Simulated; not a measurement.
## SrTiO3 (001), TiO2 faces on Cr(100): work function and capacitance

Wanted: Δφ, ε and EOT of SrTiO3 (001), TiO2 faces on Cr(100).

Main program and level: unnamed code; plane-wave DFT, PBEsol, built-in PAW.

### Step 1. The starting structure

The cell holds 10 atoms: 10 Cr. Cell: a = 3.905 Å, b = 3.905 Å, c = 23.957 Å, α = 90.0°, β = 90.0°, γ = 90.0°. Vacuum lies along c.

### Step 2. The bare metal

The metal alone, strained to the film's lattice, gives the work function from which the change is counted. The dipole correction removes the false field that a one-sided slab makes across the periodic vacuum, so each face gets a flat vacuum level of its own.

File input.yaml:

```yaml
crystal:
  lattice:
    - [3.905, 0.0, 0.0]
    - [0.0, 3.905, 0.0]
    - [0.0, 0.0, 23.9573297706]
  atoms:
    - { symbol: Cr, position: [0.0, 0.0, 0.3756679098] }
    - { symbol: Cr, position: [0.5, 0.5, 0.3756679098] }
    - { symbol: Cr, position: [0.0, 0.5, 0.4378339549] }
    - { symbol: Cr, position: [0.5, 0.0, 0.4378339549] }
    - { symbol: Cr, position: [0.0, 0.0, 0.5] }
    - { symbol: Cr, position: [0.5, 0.5, 0.5] }
    - { symbol: Cr, position: [0.0, 0.5, 0.5621660451] }
    - { symbol: Cr, position: [0.5, 0.0, 0.5621660451] }
    - { symbol: Cr, position: [0.0, 0.0, 0.6243320902] }
    - { symbol: Cr, position: [0.5, 0.5, 0.6243320902] }
kpoints:
  mp_grid: { grid: [10, 10, 1] }
hamiltonian:
  xc: pbesol
scf:
  occupations: { method: fermi_dirac, width: 0.1 }
  convergence: { dr2_threshold: 1.0e-09 }
efield:
  axis: 3
  dipole_correction: true
  ramp_position: 0.97
  ramp_width: 0.06
relax:
  f_tol: 0.01
  max_steps: 90
  constraints: [{ sites: [0, 1, 2, 3] }]
output:
  write_potential: true
  write_density: true
  volumetric_format: npy
```

Command:

```
dft run input.yaml --threads 4 --pin off --max-ram 8192MiB --backend cpu --events-out ev --progress --plain --runs-dir out
```

Numbers of over 12 decimals in the logs are rounded to 6 here.

Log:

```text
Engine: dft, x86_64-unknown-linux-gnu
Pseudopotentials: kind: paw
Pseudopotential: Cr, paw, valence charge 14, recommended cutoff 420 eV (normal), Cr.paw
Functional definition: PBEsol
  exchange = pbesol_x
  correlation = pbesol_c
Crystal: 10 atoms, lattice volume = 365.326 Å³
Basis set: ecut = 420 eV, 7201 PW (Γ), exchange–correlation on 54×54×324 points (8 copies of the dense FFT grid, shifted against one another)
Bands: 84, of which v1, the nominal top of the filled ones, is band 70 counted from 1 (69 counted from 0)
Symmetry: 16 space group operations
k-points: 21 of 100
Non-local potential: Cr, projectors of the file, l = 0: 3, l = 1: 2, l = 2: 3, l = 3: 1
PAW form: soft (Blöchl's): semilocal exchange-correlation on the pseudo side does not see the compensation charge
PAW frozen core: Cr, regenerated for the run's functional, and the local potential with it (the file was generated under x = pbe(κ = 0.804, μ = 0.219515), c = pbe(β = 0.066725))
PAW one-centre angular grid: Cr, 590 points (default); XC on 64 Gauss nodes
Initial density: superposition of atomic densities (neutral atoms: chi_scale 0, normalization atom), corrected by the library's trained network
Initial wavefunctions: pseudopotential atomic-orbital guess
Functional: x = pbesol(κ = 0.804, μ = 0.123457), c = pbesol(β = 0.046)
SCF iter   1: F=—  HF=-33483.626942 eV  |F-HF|=—  |Δ(HF+E_count)|=         —  Δρ=1.69e-2  dr2=2.70e0  ethr=1.77e-3  p=0.000 e·Å  D=4.69e-13 V/Å  ΔV_dip=-0.00 eV  dr2_dipole=2.18e-7  V_vac-E_F(+/−)=3.97/3.97 eV  ⟨swp⟩=8.5  Hψ=7402  notcnv=0
efield: sawtooth ramp at fractional position 0.9700 (set: `efield.ramp_position`, or a place that a band, a saddle search or an elastic batch's reference lends), width 0.0600; the density the first Hamiltonian is built on has a dipole p = 0.000 e·Å; the dipole correction subtracts the counter field D = 4.69e-13 V/Å, which shifts the + side's vacuum level by -0.00 eV against the − side's; the planar-averaged density in the ramp window peaks in size at 1.4e-5 e/Å³
preconditioner: auto → LDOS  [metal: Δε(μ)=0.017 eV  Ē_g=2.928 eV  σ=0.100 eV  W_gap=0.04  n_scr=80 (ndim 8)  ℏωp=15.0 eV  f_vac=0.605  D(μ)=16.14/eV (n_scr^D=140)  β→1.0]
SCF iter   2: F=—  HF=-33483.650997 eV  |F-HF|=—  |Δ(HF+E_count)|=   2.41e-2  Δρ=1.95e-2  dr2=1.66e0  ethr=1.77e-3  p=0.000 e·Å  D=6.85e-6 V/Å  ΔV_dip=-0.00 eV  dr2_dipole=4.27e-7  V_vac-E_F(+/−)=4.20/4.20 eV  ⟨swp⟩=2.8  Hψ=2942  notcnv=0
SCF iter   3: F=—  HF=-33483.522130 eV  |F-HF|=—  |Δ(HF+E_count)|=   1.29e-1  Δρ=1.74e-3  dr2=1.14e-2  ethr=1.18e-3  p=0.000 e·Å  D=7.38e-7 V/Å  ΔV_dip=-0.00 eV  dr2_dipole=1.21e-7  V_vac-E_F(+/−)=4.19/4.19 eV  ⟨swp⟩=2.6  Hψ=2744  notcnv=0
SCF iter   4: F=—  HF=-33483.517793 eV  |F-HF|=—  |Δ(HF+E_count)|=   4.34e-3  Δρ=1.47e-3  dr2=9.88e-3  ethr=8.13e-6  p=0.000 e·Å  D=1.71e-6 V/Å  ΔV_dip=-0.00 eV  dr2_dipole=9.11e-9  V_vac-E_F(+/−)=4.23/4.23 eV  ⟨swp⟩=3.3  Hψ=4122  notcnv=0
SCF iter   5: F=—  HF=-33483.516526 eV  |F-HF|=—  |Δ(HF+E_count)|=   1.27e-3  Δρ=5.48e-4  dr2=2.07e-3  ethr=7.06e-6  p=0.000 e·Å  D=2.06e-6 V/Å  ΔV_dip=-0.00 eV  dr2_dipole=2.60e-12  V_vac-E_F(+/−)=4.26/4.26 eV  ⟨swp⟩=2.0  Hψ=2321  notcnv=0
SCF iter   6: F=—  HF=-33483.516584 eV  |F-HF|=—  |Δ(HF+E_count)|=   5.82e-5  Δρ=4.78e-4  dr2=1.04e-3  ethr=1.48e-6  p=0.000 e·Å  D=1.02e-6 V/Å  ΔV_dip=-0.00 eV  dr2_dipole=1.14e-9  V_vac-E_F(+/−)=4.30/4.30 eV  ⟨swp⟩=2.0  Hψ=2338  notcnv=0
SCF iter   7: F=—  HF=-33483.516564 eV  |F-HF|=—  |Δ(HF+E_count)|=   2.05e-5  Δρ=2.59e-4  dr2=3.01e-4  ethr=7.40e-7  p=0.000 e·Å  D=4.42e-7 V/Å  ΔV_dip=-0.00 eV  dr2_dipole=8.80e-11  V_vac-E_F(+/−)=4.31/4.31 eV  ⟨swp⟩=2.0  Hψ=2286  notcnv=0
SCF iter   8: F=—  HF=-33483.516559 eV  |F-HF|=—  |Δ(HF+E_count)|=   4.61e-6  Δρ=4.47e-5  dr2=8.55e-6  ethr=2.15e-7  p=0.000 e·Å  D=1.88e-7 V/Å  ΔV_dip=-0.00 eV  dr2_dipole=6.66e-11  V_vac-E_F(+/−)=4.32/4.32 eV  ⟨swp⟩=2.0  Hψ=2437  notcnv=0
SCF iter   9: F=—  HF=-33483.517311 eV  |F-HF|=—  |Δ(HF+E_count)|=   7.52e-4  Δρ=1.81e-5  dr2=1.50e-6  ethr=6.11e-9  p=0.000 e·Å  D=6.72e-8 V/Å  ΔV_dip=-0.00 eV  dr2_dipole=7.45e-12  V_vac-E_F(+/−)=4.32/4.32 eV  ⟨swp⟩=3.4  Hψ=3878  notcnv=0
SCF iter  10: F=—  HF=-33483.517312 eV  |F-HF|=—  |Δ(HF+E_count)|=   4.20e-7  Δρ=1.49e-5  dr2=1.01e-6  ethr=1.07e-9  p=0.000 e·Å  D=4.74e-8 V/Å  ΔV_dip=-0.00 eV  dr2_dipole=1.04e-12  V_vac-E_F(+/−)=4.32/4.32 eV  ⟨swp⟩=2.2  Hψ=2265  notcnv=0
SCF iter  11: F=—  HF=-33483.517312 eV  |F-HF|=—  |Δ(HF+E_count)|=   5.25e-8  Δρ=1.67e-6  dr2=1.41e-8  ethr=7.22e-10  p=0.000 e·Å  D=3.38e-8 V/Å  ΔV_dip=-0.00 eV  dr2_dipole=1.45e-13  V_vac-E_F(+/−)=4.32/4.32 eV  ⟨swp⟩=2.2  Hψ=2365  notcnv=0
SCF iter  12: F=-33483.517312 eV  HF=-33483.517312 eV  |F-HF|=3.13e-9  |Δ(HF+E_count)|=   1.68e-8  Δρ=4.46e-7  dr2=7.25e-10  ethr=1.00e-12  p=0.000 e·Å  D=1.91e-8 V/Å  ΔV_dip=-0.00 eV  dr2_dipole=6.28e-12  V_vac-E_F(+/−)=4.32/4.32 eV  ⟨swp⟩=7.5  Hψ=13195  notcnv=0
SCF 1 converged in 12 iterations: F = -33483.517312 eV  dr2 = 7.25e-10
  greatest PAW one-centre occupation: 1.000 electrons in one spin orbital (limit 2), on the Cr atom at site 7 (counted from 0), in its partial waves of l = 0
relax step   1: F+E_penalty+E_count = -33483.51731161 eV  Δ(F+E_penalty+E_count) = +0.000e0 eV  max|allowed force component| = 1.490e0 eV/Å  Δτ_max = 0.0000 Å  (12 SCF iters, accepted)
Initial density: handed on by an earlier stage of this run
Initial wavefunctions: those handed on with the density
SCF iter   1: F=—  HF=-33484.499150 eV  |F-HF|=—  |Δ(HF+E_count)|=         —  Δρ=4.54e-2  dr2=3.24e1  ethr=3.10e-3  p=-0.000 e·Å  D=-8.20e-7 V/Å  ΔV_dip=0.00 eV  dr2_dipole=7.43e0  V_vac-E_F(+/−)=4.26/4.26 eV  ⟨swp⟩=4.7  Hψ=4226  notcnv=0
efield: sawtooth ramp at fractional position 0.9700 (set: `efield.ramp_position`, or a place that a band, a saddle search or an elastic batch's reference lends), width 0.0600; the density the first Hamiltonian is built on has a dipole p = -0.000 e·Å; the dipole correction subtracts the counter field D = -8.20e-7 V/Å, which shifts the + side's vacuum level by +0.00 eV against the − side's; the planar-averaged density in the ramp window peaks in size at 1.1e-5 e/Å³
preconditioner: auto → LDOS  [metal: Δε(μ)=0.018 eV  Ē_g=3.093 eV  σ=0.100 eV  W_gap=0.04  n_scr=80 (ndim 8)  ℏωp=15.0 eV  f_vac=0.612  D(μ)=16.74/eV (n_scr^D=148)  β→1.0]
SCF iter   2: F=—  HF=-33484.047328 eV  |F-HF|=—  |Δ(HF+E_count)|=   4.52e-1  Δρ=2.29e-2  dr2=2.70e0  ethr=3.10e-3  p=0.012 e·Å  D=5.83e-3 V/Å  ΔV_dip=-0.14 eV  dr2_dipole=1.01e-1  V_vac-E_F(+/−)=4.25/4.39 eV  ⟨swp⟩=2.3  Hψ=2904  notcnv=0
[...]
relax step   4: F+E_penalty+E_count = -33484.01738535 eV  Δ(F+E_penalty+E_count) = -1.329e-2 eV  max|allowed force component| = 1.245e-1 eV/Å  Δτ_max = 0.0211 Å  (13 SCF iters, accepted)
SCF iter   1: F=—  HF=-33484.020390 eV  |F-HF|=—  |Δ(HF+E_count)|=         —  Δρ=2.63e-3  dr2=7.70e-2  ethr=6.53e-4  p=0.014 e·Å  D=6.99e-3 V/Å  ΔV_dip=-0.17 eV  dr2_dipole=1.31e-2  V_vac-E_F(+/−)=4.21/4.38 eV  ⟨swp⟩=2.6  Hψ=2442  notcnv=0
efield: sawtooth ramp at fractional position 0.9700 (set: `efield.ramp_position`, or a place that a band, a saddle search or an elastic batch's reference lends), width 0.0600; the density the first Hamiltonian is built on has a dipole p = 0.014 e·Å; the dipole correction subtracts the counter field D = 6.99e-3 V/Å, which shifts the + side's vacuum level by -0.17 eV against the − side's; the planar-averaged density in the ramp window peaks in size at 7.9e-6 e/Å³
preconditioner: auto → LDOS  [metal: Δε(μ)=0.009 eV  Ē_g=3.128 eV  σ=0.100 eV  W_gap=0.02  n_scr=80 (ndim 8)  ℏωp=15.0 eV  f_vac=0.618  D(μ)=15.32/eV (n_scr^D=132)  β→1.0]
SCF iter   2: F=—  HF=-33484.019466 eV  |F-HF|=—  |Δ(HF+E_count)|=   9.24e-4  Δρ=1.99e-3  dr2=2.37e-2  ethr=5.50e-5  p=0.015 e·Å  D=7.19e-3 V/Å  ΔV_dip=-0.17 eV  dr2_dipole=7.06e-4  V_vac-E_F(+/−)=4.21/4.38 eV  ⟨swp⟩=1.3  Hψ=2044  notcnv=0
SCF iter   3: F=—  HF=-33484.018769 eV  |F-HF|=—  |Δ(HF+E_count)|=   6.97e-4  Δρ=1.25e-3  dr2=7.50e-3  ethr=1.70e-5  p=0.014 e·Å  D=6.95e-3 V/Å  ΔV_dip=-0.17 eV  dr2_dipole=1.59e-4  V_vac-E_F(+/−)=4.21/4.38 eV  ⟨swp⟩=2.0  Hψ=2283  notcnv=0
SCF iter   4: F=—  HF=-33484.018414 eV  |F-HF|=—  |Δ(HF+E_count)|=   3.55e-4  Δρ=1.35e-4  dr2=8.13e-5  ethr=5.36e-6  p=0.014 e·Å  D=7.06e-3 V/Å  ΔV_dip=-0.17 eV  dr2_dipole=3.07e-6  V_vac-E_F(+/−)=4.21/4.38 eV  ⟨swp⟩=2.2  Hψ=2405  notcnv=0
SCF iter   5: F=—  HF=-33484.018511 eV  |F-HF|=—  |Δ(HF+E_count)|=   9.66e-5  Δρ=6.28e-5  dr2=1.82e-5  ethr=5.81e-8  p=0.014 e·Å  D=7.11e-3 V/Å  ΔV_dip=-0.17 eV  dr2_dipole=1.25e-8  V_vac-E_F(+/−)=4.21/4.38 eV  ⟨swp⟩=3.0  Hψ=3094  notcnv=0
SCF iter   6: F=—  HF=-33484.018490 eV  |F-HF|=—  |Δ(HF+E_count)|=   2.06e-5  Δρ=2.83e-5  dr2=3.96e-6  ethr=1.30e-8  p=0.014 e·Å  D=7.13e-3 V/Å  ΔV_dip=-0.17 eV  dr2_dipole=9.51e-11  V_vac-E_F(+/−)=4.21/4.38 eV  ⟨swp⟩=2.0  Hψ=2347  notcnv=0
SCF iter   7: F=—  HF=-33484.019051 eV  |F-HF|=—  |Δ(HF+E_count)|=   5.61e-4  Δρ=1.17e-5  dr2=7.66e-7  ethr=2.83e-9  p=0.014 e·Å  D=7.17e-3 V/Å  ΔV_dip=-0.17 eV  dr2_dipole=5.81e-9  V_vac-E_F(+/−)=4.21/4.38 eV  ⟨swp⟩=2.1  Hψ=2408  notcnv=0
SCF iter   8: F=—  HF=-33484.019052 eV  |F-HF|=—  |Δ(HF+E_count)|=   1.44e-7  Δρ=2.27e-6  dr2=7.63e-8  ethr=5.47e-10  p=0.015 e·Å  D=7.20e-3 V/Å  ΔV_dip=-0.17 eV  dr2_dipole=4.18e-8  V_vac-E_F(+/−)=4.21/4.38 eV  ⟨swp⟩=2.6  Hψ=2885  notcnv=0
SCF iter   9: F=—  HF=-33484.019052 eV  |F-HF|=—  |Δ(HF+E_count)|=   3.45e-9  Δρ=1.17e-6  dr2=1.47e-8  ethr=5.45e-11  p=0.015 e·Å  D=7.23e-3 V/Å  ΔV_dip=-0.17 eV  dr2_dipole=2.56e-11  V_vac-E_F(+/−)=4.21/4.38 eV  ⟨swp⟩=2.9  Hψ=3114  notcnv=0
SCF iter  10: F=—  HF=-33484.019052 eV  |F-HF|=—  |Δ(HF+E_count)|=   1.93e-8  Δρ=4.74e-7  dr2=1.20e-9  ethr=1.05e-11  p=0.015 e·Å  D=7.24e-3 V/Å  ΔV_dip=-0.17 eV  dr2_dipole=2.17e-13  V_vac-E_F(+/−)=4.21/4.38 eV  ⟨swp⟩=2.7  Hψ=2670  notcnv=0
SCF iter  11: F=-33484.019052 eV  HF=-33484.019052 eV  |F-HF|=1.46e-10  |Δ(HF+E_count)|=   7.14e-9  Δρ=1.74e-7  dr2=2.86e-10  ethr=1.00e-12  p=0.015 e·Å  D=7.24e-3 V/Å  ΔV_dip=-0.17 eV  dr2_dipole=1.00e-10  V_vac-E_F(+/−)=4.21/4.38 eV  ⟨swp⟩=9.5  Hψ=10372  notcnv=0
SCF 5 converged in 11 iterations: F = -33484.019052 eV  dr2 = 2.86e-10
relax step   5: F+E_penalty+E_count = -33484.01905164 eV  Δ(F+E_penalty+E_count) = -1.666e-3 eV  max|allowed force component| = 2.088e-3 eV/Å  Δτ_max = 0.0085 Å  (11 SCF iters, accepted)
NSCF: frozen V_eff on 21 k-points
the band table was solved once a step of the walk had ended and its energy, with any forces and stress, was formed, with the checks that follow a solve (7896 applications of the Hamiltonian). They found nothing against the state; the energy, forces and stress were not computed again (output.eigenvalues in the input reference)
WARN: The output density's exchange-correlation potential varies sharply where the density is thin. Do not read a vacuum level from v_tot or v_xc, or from such a field of the output density. On a cell that repeats whose density bears no net charge and no dipole along the vacuum's axis use v_es (v_loc + v_h of the components); under efield.dipole_correction with no amplitude use v_es + v_field, which holds any externa [...]
SCF converged after 11 iterations
Free energy (F): -33484.019052 eV
Harris-Foulkes:  -33484.019052 eV  (|F-HF|=1.46e-10)
Internal energy: -33483.527865 eV  (E = F + TS)
E sigma→0 (E₀):  -33483.773458 eV
Entropy (-TS):   -0.491187 eV (-49.119 meV/atom)
Fermi energy:    3.278362 eV
Dipole field:    D = 0.007250 V/Å  (p = 0.014637 e·Å, saw-weighted, corrected)
Work function:   Φ+ = 4.2071 eV   Φ− = 4.3808 eV
Levels:          The Fermi level and band energies are counted from a zero that moves with the ramp; work functions are not
--- Per-component energies (eV) ---
  E_band       = -3670.060584
  E_kinetic    = 3440.977487
  E_local      = -244340.241969  (includes V_loc(G=0)·N_el)
  E_nonlocal   = 815.351410
  E_hartree    = 120297.502954
  E_xc         = -1385.917926
  E_vxc        = -1775.550978  (∫ρ·V_xc dr)
  E_paw        = -11680.945770  (= ΣΔE_a)
  E_vpaw       = -2405.723140  (= ΣTr[D̂ρ^β])
  E_aug_tail   = 0.003916  (compensation charges beyond the density's cutoff)
  E_efield     = 0.000053  (sawtooth field / dipole correction)
  E_vefield    = 0.118056  (∫n·V_field dr)
  E_ewald      = 99368.141985
  E_core_change = 1.599995  (= ΣΔE_core)
  E_smearing   = -0.491187  (= −TS)
  E_closure    = -0.000000  (closes the sum)
  Σ components = -33484.019052   (vs F -33484.019052, Δ=0.00e0)
--- Forces (eV/Å), atoms counted from 1 ---
  atom   1  Cr    -0.00000000    -0.00000000     1.02461760
  atom   2  Cr    -0.00000000    -0.00000000     1.02461760
  atom   3  Cr     0.00000000     0.00000000    -1.02709480
  atom   4  Cr     0.00000000     0.00000000    -1.02709480
  atom   5  Cr    -0.00000000    -0.00000000    -0.00121274
  atom   6  Cr    -0.00000000     0.00000000    -0.00121274
  atom   7  Cr     0.00000000    -0.00000000     0.00159506
  atom   8  Cr     0.00000000     0.00000000     0.00159506
  atom   9  Cr    -0.00000000    -0.00000000     0.00208763
  atom  10  Cr    -0.00000000     0.00000000     0.00208763
  max |Σ_I F_I| component: 1.45e-5 eV/Å
--- Band table (eV; the first three rows and the last of 21) ---
  k-point 0: bands = [... 66 lower, 2.9942, 3.0212, 3.0984, 3.3331, 3.3559, 3.3559, 4.1292, 4.3814, ... 10 higher]
  k-point 1: bands = [... 66 lower, 2.9054, 3.0212, 3.0719, 3.2479, 3.5007, 3.7055, 4.0752, 4.1197, ... 10 higher]
  k-point 2: bands = [... 66 lower, 2.7991, 3.0376, 3.0464, 3.4059, 3.7829, 3.8652, 3.9486, 3.9897, ... 10 higher]
  k-point 20: bands = [... 66 lower, 2.8530, 2.8530, 3.2750, 3.2750, 3.4547, 3.4547, 3.7541, 3.7541, ... 10 higher]
--- Relaxed structure (5 steps of the walk, 5 accepted, 0 SCFs on fresh bases) ---
  F+E_penalty+E_count = -33484.01905164 eV   max|allowed force component| = 2.088e-3 eV/Å
  atoms:
    - { symbol: Cr, position: [0.0, 0.0, 0.375668] }
    - { symbol: Cr, position: [0.500000, 0.500000, 0.375668] }
    - { symbol: Cr, position: [0.0, 0.500000, 0.437834] }
    - { symbol: Cr, position: [0.500000, 0.0, 0.437834] }
    - { symbol: Cr, position: [0, 0, 0.494994] }
    - { symbol: Cr, position: [0.500000, 0.500000, 0.494994] }
    - { symbol: Cr, position: [0, 0.500000, 0.557133] }
    - { symbol: Cr, position: [0.500000, 0, 0.557133] }
    - { symbol: Cr, position: [0, 0.0, 0.610118] }
    - { symbol: Cr, position: [0.500000, 0.500000, 0.610118] }
```

Run time: 3.6 min. Hardware: 4 threads of Intel Xeon at 2.50GHz (Skylake/Cascade Lake), shared host; peak memory 1.2 GiB.

This run has no spin polarisation, although Cr can carry a moment.

Relaxation path:

```csv
step,energy less that of the first step (eV),largest force component (eV/Å)
1,0.0000,1.4904
2,-0.3693,0.8006
3,-0.4868,0.3584
4,-0.5001,0.1245
5,-0.5017,0.0021
```

Forces are held to the 16 operations that the run works with; a distortion that breaks them can't arise in this run.

The atoms that moved most (Å):

```csv
atom,dx,dy,dz,length
Cr10,0.000,0.000,-0.341,0.341
Cr9,0.000,0.000,-0.341,0.341
Cr7,0.000,0.000,-0.121,0.121
Cr8,0.000,0.000,-0.121,0.121
Cr5,0.000,0.000,-0.120,0.120
Cr6,0.000,0.000,-0.120,0.120
```

Final coordinates:

```cif
data_structure
_symmetry_space_group_name_H-M 'P 1'
_symmetry_Int_Tables_number 1
_cell_length_a 3.9050
_cell_length_b 3.9050
_cell_length_c 23.9573
_cell_angle_alpha 90.000
_cell_angle_beta 90.000
_cell_angle_gamma 90.000
_cell_volume 365.33
loop_
_atom_site_label
_atom_site_type_symbol
_atom_site_fract_x
_atom_site_fract_y
_atom_site_fract_z
_atom_site_occupancy
Cr1 Cr 0.00000 0.00000 0.37567 1
Cr2 Cr 0.50000 0.50000 0.37567 1
Cr3 Cr 0.00000 0.50000 0.43783 1
Cr4 Cr 0.50000 0.00000 0.43783 1
Cr5 Cr 0.00000 0.00000 0.49499 1
Cr6 Cr 0.50000 0.50000 0.49499 1
Cr7 Cr 0.00000 0.50000 0.55713 1
Cr8 Cr 0.50000 0.00000 0.55713 1
Cr9 Cr 0.00000 0.00000 0.61012 1
Cr10 Cr 0.50000 0.50000 0.61012 1
```

This step gave:

- energy at zero smearing: -33483.7735 eV
- work function, upper face: 4.207 eV
- work function, lower face: 4.381 eV
- dipole along the normal: 0.01464 e·Å
- step between the vacuum levels: -0.1737 eV

Running mean over 1.489 and then 3.905 Å of the planar mean; the ramp of the sawtooth is left out. Table of electron's electrostatic potential energy less the Fermi level by z:

```csv
z (Å),electron's electrostatic potential energy less the Fermi level (eV)
3.0,4.38
3.5,4.38
4.0,4.37
4.5,4.36
5.0,4.31
5.5,4.17
6.0,3.73
6.5,2.74
7.0,1.17
7.5,-0.660
8.0,-2.53
8.5,-4.42
9.0,-6.36
9.5,-8.23
10.0,-9.70
10.5,-10.5
11.0,-10.8
11.5,-10.9
12.0,-11.2
12.5,-11.3
13.0,-11.1
13.5,-10.4
14.0,-9.05
14.5,-7.37
15.0,-5.54
15.5,-3.57
16.0,-1.48
16.5,0.564
17.0,2.28
17.5,3.41
18.0,3.94
18.5,4.12
19.0,4.18
19.5,4.20
20.0,4.20
20.5,4.21
```

The relaxation took 5 steps and lowered the energy by 0.50 eV; the largest force on the free atoms ends at 0.0021 eV/Å.

The work function of the upper face is 4.21 eV.

(Part 1 of 4 ends here.)

[Logs are printed without paths, hosts, clocks, repeated set-up lines and the standing remarks that a program may print on its own settings, such as how far it seeks lower states.]

[Hosts, paths, dates, database ids (printed as entryN), source tags and the programs' standing remarks are cut or masked in the printed files.]

[Maps of the electrostatic potential energy from the program leave out the sawtooth potential of an applied field or a dipole correction, so their vacuum need not be flat; planar profiles and work functions include it.]
